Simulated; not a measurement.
# Is the response still linear at 0.3 V/Å? 1T-CdCl2 under Al2STe, AC

The dipole of a slab grows in proportion to a weak field along its normal. Does the weak-field slope carry to a strong field?

**Method.** Plane waves with PAW datasets (the program's set soft_2), PBEsol-D3(BJ); atoms held at their relaxed places, 18 Å of vacuum, dipole correction, cell area 12.30 Å², 12×12 k-points, smearing 0.05 eV. Without field the slab has a gap of 0.86 eV.

```tsv
run	field (V/Å)	dipole (e·Å)
run 1	−0.05	−0.05003
run 2	0.00	−0.01291
run 3	0.05	0.02425
run 4	0.10	0.06144
run 5	0.30	?
```

Q: Estimate the withheld value from the rows shown.

A least-squares line through the 4 rows shown has slope 0.743140 and intercept −0.012891; no row lies more than 0.00002 e·Å off it. A perfect conductor with that slope would be 180.95 × 0.74314 / 12.30 = 10.93 Å thick. At 0.30 it gives 0.743140 × 0.30 + (−0.012891) = 0.21005 e·Å, beyond the rows fitted. Rounding and scatter of the rows alone allow about ±0.00007 e·Å there.

The run itself gives 0.21061 e·Å: a miss of +0.00056 e·Å. That is under 1 % of the induced dipole, so the response is still linear.

Caveats: Ions are held, so this is the electronic response. Of the series that stay linear within 1 %, this collection keeps about one in seven, and it keeps all that bend. Spin-orbit coupling is left out, which changes the bands of elements this heavy.

Measured cost of this study's runs, whether or not they are used above (PBEsol-D3(BJ), Al2CdTeSCl2, 7 atoms, k-mesh 12×12×1, cutoff 420 eV), all on 4 threads of Arm Neoverse V1, shared host:

| run | runs | wall time |
| --- | --- | --- |
| cell relaxation | 1 | 2.4 min |
| SCF, bands and DOS | 2 | 32 to 33 s each |
| SCF and bands | 4 | 17 to 18 s each |

[Logs are printed without paths, hosts, clocks, repeated set-up lines and the standing remarks that a program may print on its own settings, such as how far it seeks lower states.]
